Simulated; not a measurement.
## LiGeN (P6_3mc): the gap under strain at three levels

Does the cheap functional get the change of gap under strain right for LiGeN (P6_3mc)?

Calculated with an electronic-structure code; a semilocal functional, HSE06 and G0W0, plane waves, PAW.

**1. Set-up**

The structure is hexagonal, space group P6_3mc (No. 186). The conventional cell has a = 3.012 Å, b = 3.012 Å, c = 9.419 Å, α = 90.00°, β = 90.00°, γ = 120.00°. Nearest to Li lie 3 N at 2.18 Å. Nearest to Ge lie 3 N at 2.00 Å. N has 3 Ge at 2.00 Å and 3 Li at 2.18 Å nearest. Farther neighbours and most contacts between anions are not listed.

The start is the Materials Project's (PBE, PBE+U or r2SCAN) relaxed structure.

**2. Unstrained: relaxing the ions**

Gaps follow bond lengths, so the structure is brought to rest first.

This step: DFT, PBE, plane waves, PAW; PAW set soft_1.

input.yaml

```yaml
crystal:
  lattice:
    - [3.0124085355, 0.0, 0.0]
    - [-1.5062042677, 2.6088223183, 0.0]
    - [0.0, 0.0, 9.419459]
  atoms:
    - { symbol: Li, position: [0.66666667, 0.33333333, 0.743392] }
    - { symbol: Li, position: [0.33333333, 0.66666667, 0.243392] }
    - { symbol: Ge, position: [0.0, 0.0, 0.498023] }
    - { symbol: Ge, position: [0.0, 0.0, 0.998023] }
    - { symbol: "N", position: [0.33333333, 0.66666667, 0.603223] }
    - { symbol: "N", position: [0.66666667, 0.33333333, 0.103223] }
kpoints:
  mp_grid: { grid: [9, 9, 2] }
hamiltonian:
  xc: pbe
  pseudopotentials: { kind: paw, paw: { folder: soft_1 } }
scf:
  occupations: { method: fermi_dirac, width: 0.02 }
relax:
  f_tol: 0.01
```

Run with:

```bash
> dft run input.yaml --threads 2 --pin off --max-ram 92160MiB --backend cuda --events-out ev --progress --plain --runs-dir out --devices 1 --max-vram 13GiB
```

Numbers of over 12 decimals in the logs are rounded to 6 here.

Log:

```text
GPUs: using 1 of 1 available (devices: 1).
Engine: dft, x86_64-unknown-linux-gnu
Pseudopotentials: kind: paw
Pseudopotential: Li, paw, valence charge 3, recommended cutoff 420 eV (normal), soft_1/Li.paw
Pseudopotential: Ge, paw, valence charge 14, recommended cutoff 420 eV (normal), soft_1/Ge.paw
Pseudopotential: N, paw, valence charge 5, recommended cutoff 420 eV (normal), soft_1/N.paw
Functional definition: PBE
  parameter kappa = 0.804
  parameter beta = 0.066725
  exchange = pbe_x(kappa = kappa, mu = beta*pi^2/3)
  correlation = pbe_c(beta = beta)
device memory: the entry about to start is reckoned to put 1.0 GiB on a device that reports 25.5 GiB free (of which the cap on the GPU budget leaves the run 13.0 GiB)
GPU FFT provider: cuFFT
GPU libraries: cuBLAS 13.8.2, cuFFT 12.4.0, cuSOLVER 12.3.4
Crystal: 6 atoms, lattice volume = 74.026 Å³
Basis set: ecut = 420 eV, 1399 PW (Γ), exchange–correlation on 48×48×128 points (8 copies of the dense FFT grid, shifted against one another)
Bands: 28, of which v1, the nominal top of the filled ones, is band 22 counted from 1 (21 counted from 0)
Symmetry: 12 space group operations
Space group: P63mc (ITA 186), of the structure as read, at distance tolerance 4.2e-5 Å
k-points: 24 of 162
Non-local potential: Li, projectors of the file, l = 0: 3, l = 1: 2, l = 2: 1
Non-local potential: Ge, projectors of the file, l = 0: 2, l = 1: 2, l = 2: 3, l = 3: 1
Non-local potential: N, projectors of the file, l = 0: 2, l = 1: 2, l = 2: 1
PAW form: soft (Blöchl's): semilocal exchange-correlation on the pseudo side does not see the compensation charge
PAW one-centre angular grid: Li, 110 points (default); XC on 96 Gauss nodes
PAW one-centre angular grid: Ge, 590 points (default); XC on 64 Gauss nodes
PAW one-centre angular grid: N, 110 points (default); XC on 64 Gauss nodes
Initial density: superposition of atomic densities (chi_scale 0.1, normalization cell, long waves kept (reshape's long-wave potential 0.12 eV rms))
Initial wavefunctions: pseudopotential atomic-orbital guess
GPU buffer pool allocated for 36864 grid points (all kernels)
GPU transforms: local potential and band sums: pruned to the plane-wave sphere, on 24×24×64
Functional: x = pbe(κ = 0.804, μ = 0.219515), c = pbe(β = 0.066725)
SCF iter   1: F=—  HF=-9769.982928 eV  |F-HF|=—  |Δ(HF+E_count)|=         —  Δρ=6.82e-2  dr2=3.06e0  ethr=3.10e-3  ⟨swp⟩=6.0  Hψ=2637  notcnv=0
preconditioner: auto → Resta (q_TF=auto, 2.502 Å⁻¹)  ε∞=2.8  [insulator: Δε(μ)=1.849 eV  Ē_g=20.315 eV  σ=0.020 eV  W_gap=1.00  n_scr=24 (ndim 8)  ℏωp=27.3 eV  f_vac=0.000  D(μ)=0.00/eV (n_scr^D=0)  ε∞_Penn≈2.8]
SCF iter   2: F=—  HF=-9769.227006 eV  |F-HF|=—  |Δ(HF+E_count)|=   7.56e-1  Δρ=3.22e-2  dr2=5.69e-1  ethr=3.10e-3  ⟨swp⟩=2.0  Hψ=1091  notcnv=0  defer=48
SCF iter   3: F=—  HF=-9769.107545 eV  |F-HF|=—  |Δ(HF+E_count)|=   1.19e-1  Δρ=5.72e-3  dr2=1.66e-2  ethr=1.29e-3  ⟨swp⟩=2.1  Hψ=909  notcnv=0  defer=48
SCF iter   4: F=—  HF=-9769.111057 eV  |F-HF|=—  |Δ(HF+E_count)|=   3.51e-3  Δρ=1.50e-3  dr2=1.14e-3  ethr=3.78e-5  ⟨swp⟩=2.0  Hψ=1440  notcnv=0  defer=48
SCF iter   5: F=—  HF=-9769.111409 eV  |F-HF|=—  |Δ(HF+E_count)|=   3.52e-4  Δρ=4.19e-4  dr2=1.77e-4  ethr=2.60e-6  ⟨swp⟩=2.0  Hψ=1199  notcnv=0  defer=48
SCF iter   6: F=—  HF=-9769.111301 eV  |F-HF|=—  |Δ(HF+E_count)|=   1.08e-4  Δρ=1.34e-4  dr2=1.59e-5  ethr=4.02e-7  ⟨swp⟩=2.0  Hψ=1104  notcnv=0  defer=48
SCF iter   7: F=-9769.111305 eV  HF=-9769.111304 eV  |F-HF|=1.11e-7  |Δ(HF+E_count)|=   3.21e-6  Δρ=2.38e-5  dr2=4.55e-7  ethr=5.68e-9  ⟨swp⟩=4.0  Hψ=2291  notcnv=0
SCF 1 converged in 7 iterations: F = -9769.111305 eV  dr2 = 4.55e-7
[...]
relax step   1: F+E_penalty+E_count = -9769.11130452 eV  Δ(F+E_penalty+E_count) = +0.000e0 eV  max|allowed force component| = 7.525e-2 eV/Å  Δτ_max = 0.0000 Å  (7 SCF iters, dr2 threshold 2.50e-6 eV, accepted)
[...]
relax step   2: F+E_penalty+E_count = -9769.11218849 eV  Δ(F+E_penalty+E_count) = -8.840e-4 eV  max|allowed force component| = 6.525e-2 eV/Å  Δτ_max = 0.0059 Å  (6 SCF iters, dr2 threshold 3.54e-7 eV, accepted)
[...]
relax step   5: F+E_penalty+E_count = -9769.11291334 eV  Δ(F+E_penalty+E_count) = -8.367e-11 eV  max|allowed force component| = 7.758e-3 eV/Å  Δτ_max = 0.0000 Å  (6 SCF iters, accepted)
SCF converged after 6 iterations
Free energy (F): -9769.112913 eV
Harris-Foulkes:  -9769.112913 eV  (|F-HF|=3.64e-12)
Internal energy: -9769.112913 eV  (E = F + TS)
E sigma→0 (E₀):  -9769.112913 eV
Fermi energy:    8.385014 eV
--- Per-component energies (eV) ---
  E_band       = -445.907083
  E_kinetic    = 474.841102
  E_local      = -5437.599682  (includes V_loc(G=0)·N_el)
  E_nonlocal   = 467.731878
  E_hartree    = 2506.352550
  E_xc         = -280.930702
  E_vxc        = -305.137643  (∫ρ·V_xc dr)
  E_paw        = -4330.820237  (= ΣΔE_a)
  E_vpaw       = -658.450164  (= ΣTr[D̂ρ^β])
  E_aug_tail   = 0.002324  (compensation charges beyond the density's cutoff)
  E_ewald      = -3168.690148
  E_smearing   = -0.000000  (= −TS)
  E_closure    = 0.000000  (closes the sum)
  Σ components = -9769.112913   (vs F -9769.112913, Δ=0.00e0)
--- Forces (eV/Å), atoms counted from 1 ---
  atom   1  Li     0.00000000    -0.00000000     0.00376547
  atom   2  Li    -0.00000000     0.00000000     0.00376547
  atom   3  Ge     0.00000000    -0.00000000    -0.00775826
  atom   4  Ge    -0.00000000     0.00000000    -0.00775826
  atom   5  N     -0.00000000     0.00000000     0.00399308
  atom   6  N      0.00000000    -0.00000000     0.00399308
  max |Σ_I F_I| component: 5.76e-7 eV/Å
--- Relaxed structure (5 steps of the walk, 5 accepted, 0 SCFs on fresh bases) ---
  F+E_penalty+E_count = -9769.11291334 eV   max|allowed force component| = 7.758e-3 eV/Å
  atoms:
    - { symbol: Li, position: [0.666667, 0.333333, 0.741689] }
    - { symbol: Li, position: [0.333333, 0.666667, 0.241689] }
    - { symbol: Ge, position: [0, 0, 0.498492] }
    - { symbol: Ge, position: [0, 0, 0.998492] }
    - { symbol: N, position: [0.333333, 0.666667, 0.604457] }
    - { symbol: N, position: [0.666667, 0.333333, 0.104457] }
```

Elapsed: 6.7 s, on 1 × NVIDIA H100 80GB HBM3 (shared by 6 runs) with 2 threads of AMD EPYC 7R13 (Zen 3), shared host; peak memory 0.97 GiB; 5.9 s of CPU time.

Step by step:

| step | energy less that of the first step (eV) | largest force component (eV/Å) |
| --- | --- | --- |
| 1 | 0.0000 | 0.0753 |
| 2 | -0.0009 | 0.0653 |
| 3 | -0.0014 | 0.0564 |
| 4 | -0.0016 | 0.0078 |
| 5 | -0.0016 | 0.0078 |

Forces are held to the 12 operations that the run works with; a distortion that breaks them can't arise in this run.

The atoms that moved most (Å):

```csv
atom,dx,dy,dz,length
Li1,0.000,0.000,-0.016,0.016
Li2,0.000,0.000,-0.016,0.016
N6,0.000,0.000,0.012,0.012
N5,0.000,0.000,0.012,0.012
```

Final coordinates:

```xyz
6
Lattice="3.0124 0.0000 0.0000 -1.5062 2.6088 0.0000 0.0000 0.0000 9.4195" Properties=species:S:1:pos:R:3 pbc="T T T"
Li    1.5062    0.8696    6.9863
Li    0.0000    1.7392    2.2766
Ge    0.0000    0.0000    4.6955
Ge    0.0000    0.0000    9.4053
N     0.0000    1.7392    5.6937
N     1.5062    0.8696    0.9839
```

**3. Unstrained: PBE**

input.yaml

```yaml
crystal:
  lattice:
    - [3.0124085355, 0.0, 0.0]
    - [-1.5062042677, 2.6088223183, 0.0]
    - [0.0, 0.0, 9.419459]
  atoms:
    - { symbol: Li, position: [0.6666666667, 0.3333333333, 0.7416894063] }
    - { symbol: Li, position: [0.3333333333, 0.6666666667, 0.2416894063] }
    - { symbol: Ge, position: [0.0, 0.0, 0.4984916932] }
    - { symbol: Ge, position: [0.0, 0.0, 0.9984916932] }
    - { symbol: "N", position: [0.3333333333, 0.6666666667, 0.6044569004] }
    - { symbol: "N", position: [0.6666666667, 0.3333333333, 0.1044569004] }
kpoints:
  mp_grid: { grid: [12, 12, 4] }
  band_path:
    path:
      - [0.0, 0.0, 0.0]
      - [0.5, 0.0, 0.0]
      - [0.33333333, 0.33333333, 0.0]
      - [0.0, 0.0, 0.5]
      - [0.5, 0.0, 0.5]
      - [0.33333333, 0.33333333, 0.5]
      - [0.133333332, 0.133333332, 0.0]
      - [0.45, 0.0, 0.0]
    npoints: 1
hamiltonian:
  xc: pbe
  pseudopotentials: { kind: paw, paw: { folder: soft_1 } }
scf:
  occupations: { method: fermi_dirac, width: 0.02 }
  n_extra_bands: 6
output:
  eigenvalues: true
  forces: true
  stress: true
```

Log:

```text
[...]
GPUs: using 1 of 1 available (devices: 1).
[...]
GPU FFT provider: cuFFT
GPU libraries: cuBLAS 13.8.2, cuFFT 12.4.0, cuSOLVER 12.3.4
Crystal: 6 atoms, lattice volume = 74.026 Å³
Basis set: ecut = 420 eV, 1399 PW (Γ), exchange–correlation on 48×48×128 points (8 copies of the dense FFT grid, shifted against one another)
Bands: 28, of which v1, the nominal top of the filled ones, is band 22 counted from 1 (21 counted from 0)
Symmetry: 12 space group operations
[...]
k-points: 57 of 576 (time reversal used)
[...]
GPU buffer pool allocated for 36864 grid points (all kernels)
[...]
SCF iter   1: F=—  HF=-9770.004300 eV  |F-HF|=—  |Δ(HF+E_count)|=         —  Δρ=6.85e-2  dr2=3.15e0  ethr=3.10e-3  ⟨swp⟩=6.1  Hψ=6269  notcnv=0
[...]
SCF iter   8: F=-9769.114283 eV  HF=-9769.114283 eV  |F-HF|=1.64e-8  |Δ(HF+E_count)|=   3.01e-7  Δρ=5.69e-6  dr2=2.25e-8  ethr=2.27e-10  ⟨swp⟩=9.7  Hψ=7294  notcnv=0
SCF 1 converged in 8 iterations: F = -9769.114283 eV  dr2 = 2.25e-8
[...]
NSCF: frozen V_eff on 8 k-points
SCF converged after 8 iterations
Free energy (F): -9769.114283 eV
[...]
Internal energy: -9769.114283 eV  (E = F + TS)
E sigma→0 (E₀):  -9769.114283 eV
Fermi energy:    8.320326 eV
[...]
--- Forces (eV/Å), atoms counted from 1 ---
  atom   1  Li     0.00000000    -0.00000000     0.00333184
  atom   2  Li    -0.00000000     0.00000000     0.00333184
  atom   3  Ge     0.00000000    -0.00000000    -0.00777708
  atom   4  Ge    -0.00000000     0.00000000    -0.00777708
  atom   5  N     -0.00000000     0.00000000     0.00443339
  atom   6  N      0.00000000    -0.00000000     0.00443339
  max |Σ_I F_I| component: 2.37e-5 eV/Å
--- Stress (GPa, compression-positive) ---
        0.358940      -0.000000       0.000000
       -0.000000       0.358940      -0.000000
        0.000000      -0.000000       0.196323
  P = ⅓ Tr σ = 0.3047 GPa (3.047 kbar)
--- Band table (eV; the first three rows and the last of 57) ---
  k-point 0: bands = [... 18 lower, 6.4773, 6.4785, 6.4785, 7.2993, 10.1299, 11.0990, 14.7174, 15.1637, ... 2 higher]
  k-point 1: bands = [... 18 lower, 6.4774, 6.4783, 6.4783, 6.9144, 10.3687, 11.0169, 14.7821, 15.0986, ... 2 higher]
  k-point 2: bands = [... 18 lower, 6.4779, 6.4779, 6.4779, 6.4779, 10.7607, 10.7607, 14.9404, 14.9404, ... 2 higher]
  k-point 56: bands = [... 18 lower, 4.4646, 4.4646, 6.7916, 6.7916, 10.0125, 10.0125, 11.9829, 11.9829, ... 2 higher]
```

The job ended after 5.7 s (1 × NVIDIA H100 80GB HBM3 (shared by 6 runs) with 2 threads; peak memory 0.93 GiB).

The column dr2 measures how far the density is from self-consistency, as an energy; F and HF (Harris–Foulkes) agree once it is small.

Numbers from this step:

| Quantity | Value |
| --- | --- |
| pressure | 0.3047 GPa |
| gap | 1.457 eV |
| valence top at | k = (0.133, 0.133, 0.000) |
| conduction bottom at | M |
| least direct gap | 2.415 eV |

The gap is indirect, with the least direct gap 0.96 eV higher.

**4. Unstrained: G0W0**

G0W0 replaces the xc potential by the self-energy, built once from these orbitals. Only a window of levels is corrected, while the sums run over the empty bands that the input names. This step takes PAW set soft_1 files.

This step: G0W0 on PBE, plane waves, PAW; PAW set soft_1.

input.yaml, the sections that differ from step 3:

```yaml
kpoints:
  mp_grid: { grid: [6, 6, 2] }
scf:
  occupations: { method: fixed }
gw:
  n_empty_bands: 278
  ecut_chi: 140
  qp_bands: [v2, c2]
  qp_kpoints: band_edges
  screening: { model: contour_deformation }
# crystal, hamiltonian: as in step 3
# output: removed
```

Log:

```text
GPUs: using 1 of 1 available (devices: 1).
[...]
GPU FFT provider: cuFFT
GPU libraries: cuBLAS 13.8.2, cuFFT 12.4.0, cuSOLVER 12.3.4
Crystal: 6 atoms, lattice volume = 74.026 Å³
Basis set: ecut = 420 eV, 1399 PW (Γ)
Bands: 28, of which v1, the nominal top of the filled ones, is band 22 counted from 1 (21 counted from 0)
Symmetry: 12 space group operations
[...]
k-points: 14 of 72
[...]
GPU buffer pool allocated for 36864 grid points (all kernels)
[...]
SCF iter   1: F=—  HF=-9769.997966 eV  |F-HF|=—  |Δ(HF+E_count)|=         —  Δρ=6.86e-2  dr2=3.15e0  ethr=3.10e-3  ⟨swp⟩=4.0  Hψ=1440  notcnv=0  defer=33
[...]
SCF iter   8: F=-9769.101479 eV  HF=-9769.101479 eV  |F-HF|=4.21e-8  |Δ(HF+E_count)|=   2.09e-6  Δρ=7.42e-6  dr2=3.70e-8  ethr=2.27e-10  ⟨swp⟩=6.6  Hψ=1457  notcnv=0
SCF 1 converged in 8 iterations: F = -9769.101479 eV  dr2 = 3.70e-8
[...]
NSCF: frozen V_eff on 14 k-points, pencils in batches of 32, up to order 112
[...]
G₀W₀ screening: q 1/14
[... further progress lines ...]
SCF converged after 8 iterations
Free energy (F): -9769.101479 eV
[...]
Internal energy: -9769.101479 eV  (E = F + TS)
E sigma→0 (E₀):  -9769.101479 eV
Fermi energy:    7.564109 eV
[...]
--- Band table (eV; the first three rows and the last of 14) ---
  k-point 0: bands = [... 18 lower, 6.4837, 6.4850, 6.4850, 7.3036, 10.1321, 11.1016, 14.7182, 15.1670, ... 2 higher]
  k-point 1: bands = [... 18 lower, 6.4844, 6.4844, 6.4844, 6.4844, 10.7634, 10.7634, 14.9425, 14.9425, ... 2 higher]
  k-point 2: bands = [... 18 lower, 5.5491, 6.0122, 6.0382, 7.5062, 11.1895, 12.3081, 13.5790, 13.8216, ... 2 higher]
  k-point 13: bands = [... 18 lower, 4.4691, 4.4691, 6.7927, 6.7927, 10.0138, 10.0138, 11.9841, 11.9841, ... 2 higher]
--- G₀W₀: contour deformation, 7 samples at zero and on the imaginary axis and 1 off it, 72 q-points, 278 empty bands' worth ---
  eigenvalues of the whole cell's RPA ε∞ on this k-mesh (on a slab, of 1 + 4πα/V) = 5.7799, 8.5482, 8.5482; static W/v taken at q = 0 is 0.129360
  bands read: the sum over 300 bands ends inside a degenerate multiplet in 1 slot, whose members it reads at an even weight; the widest, k=0: bands 300 to 301 (counted from 1) at 1/2 each
  gw.qp_kpoints: band_edges: 12 of 14 stored k-points solved, in 1 pass; an edge of the gap read off the rows below is read off those points alone
    valence top: of the k-points left out ik 5 came nearest to being solved in a further pass, in band 21 (counted from 1, as in the quasiparticle table): it holds the edge there only if its correction is more favourable than any solved in that band by at least 0.628 eV; those differ by 0.311 eV
    conduction bottom: of the k-points left out ik 11 came nearest to being solved in a further pass, in band 24 (counted from 1, as in the quasiparticle table): it holds the edge there only if its correction is more favourable than any solved in that band by at least 1.223 eV; those differ by 0.390 eV
    ik  band        ε_KS         Σx   Σc(E_QP)       V_xc       Z   E_QP_lin       E_QP  E_QP is
     0    21      6.4850   -21.5798     2.8748   -18.3345  0.7360     6.1121     6.1145  root
     0    22      7.3036   -18.5046     2.3877   -15.6513  0.7338     6.8337     6.8381  root
     0    23     10.1321    -9.7631    -4.0838   -14.2240  0.7802    10.5112    10.5093  root
     0    24     11.1016   -10.2204    -4.5868   -15.3455  0.7704    11.6446    11.6398  root
     1    21      6.4844   -21.5806     2.8745   -18.3361  0.7359     6.1121     6.1145  root
     1    22      6.4844   -21.5806     2.8745   -18.3361  0.7359     6.1121     6.1145  root
     1    23     10.7634   -10.3579    -4.3457   -15.1896  0.7716    11.2529    11.2493  root
     1    24     10.7634   -10.3579    -4.3457   -15.1896  0.7716    11.2529    11.2493  root
[...]
13    21      6.7927   -15.8975     1.4768   -13.7701  0.7560     6.1335     6.1421  root
    13    22      6.7927   -15.8975     1.4768   -13.7701  0.7560     6.1335     6.1421  root
    13    23     10.0138    -8.6693    -3.6466   -12.5224  0.7716    10.2209    10.2203  root
    13    24     10.0138    -8.6693    -3.6466   -12.5224  0.7716    10.2209    10.2203  root
```

Run time: 26 s. Hardware: 1 × NVIDIA H100 80GB HBM3 (shared by 6 runs) with 2 threads; peak memory 1.3 GiB.

Numbers from this step:

```yaml
bands_summed: 300
rpa_eps_infinity_on_this_mesh_eigenvalues: 5.780, 8.548, 8.548
plane_waves_in_the_screening_matrix: 265
q_points_in_the_mesh: 72
g0w0_gap_on_the_mesh: 2.128 eV
k_of_the_valence_top: 0.1667, 0.1667, 0
k_of_the_conduction_bottom: 0, -0.5, 0
starting_gap_on_the_mesh: 1.469 eV
z_at_the_valence_top: 0.7422
z_at_the_conduction_bottom: 0.7746
least_direct_g0w0_gap_on_the_computed_points: 3.260 eV
```

The gap on the mesh goes from 1.47 eV to 2.13 eV, a correction of +0.66 eV. Between the two edge states, bare exchange in place of the xc potential would open the gap by 6.01 eV, and correlation takes back 5.35 eV.

[end of part 1 of 4]

[Paths, hosts, dates, memory and timing lines, banners, echoed tables and standing remarks are left out of the program output.]

[Logs are printed without paths, hosts, clocks, repeated set-up lines and the standing remarks that a program may print on its own settings, such as how far it seeks lower states.]

[Runs of the session that timed out or met a known fault of the program may be left out.]

[Cells called generated may have been cut or substituted from an entry of the Crystallography Open Database or the Materials Project.]

[Hosts, paths, dates, database ids (printed as entryN), source tags and the programs' standing remarks are cut or masked in the printed files.]
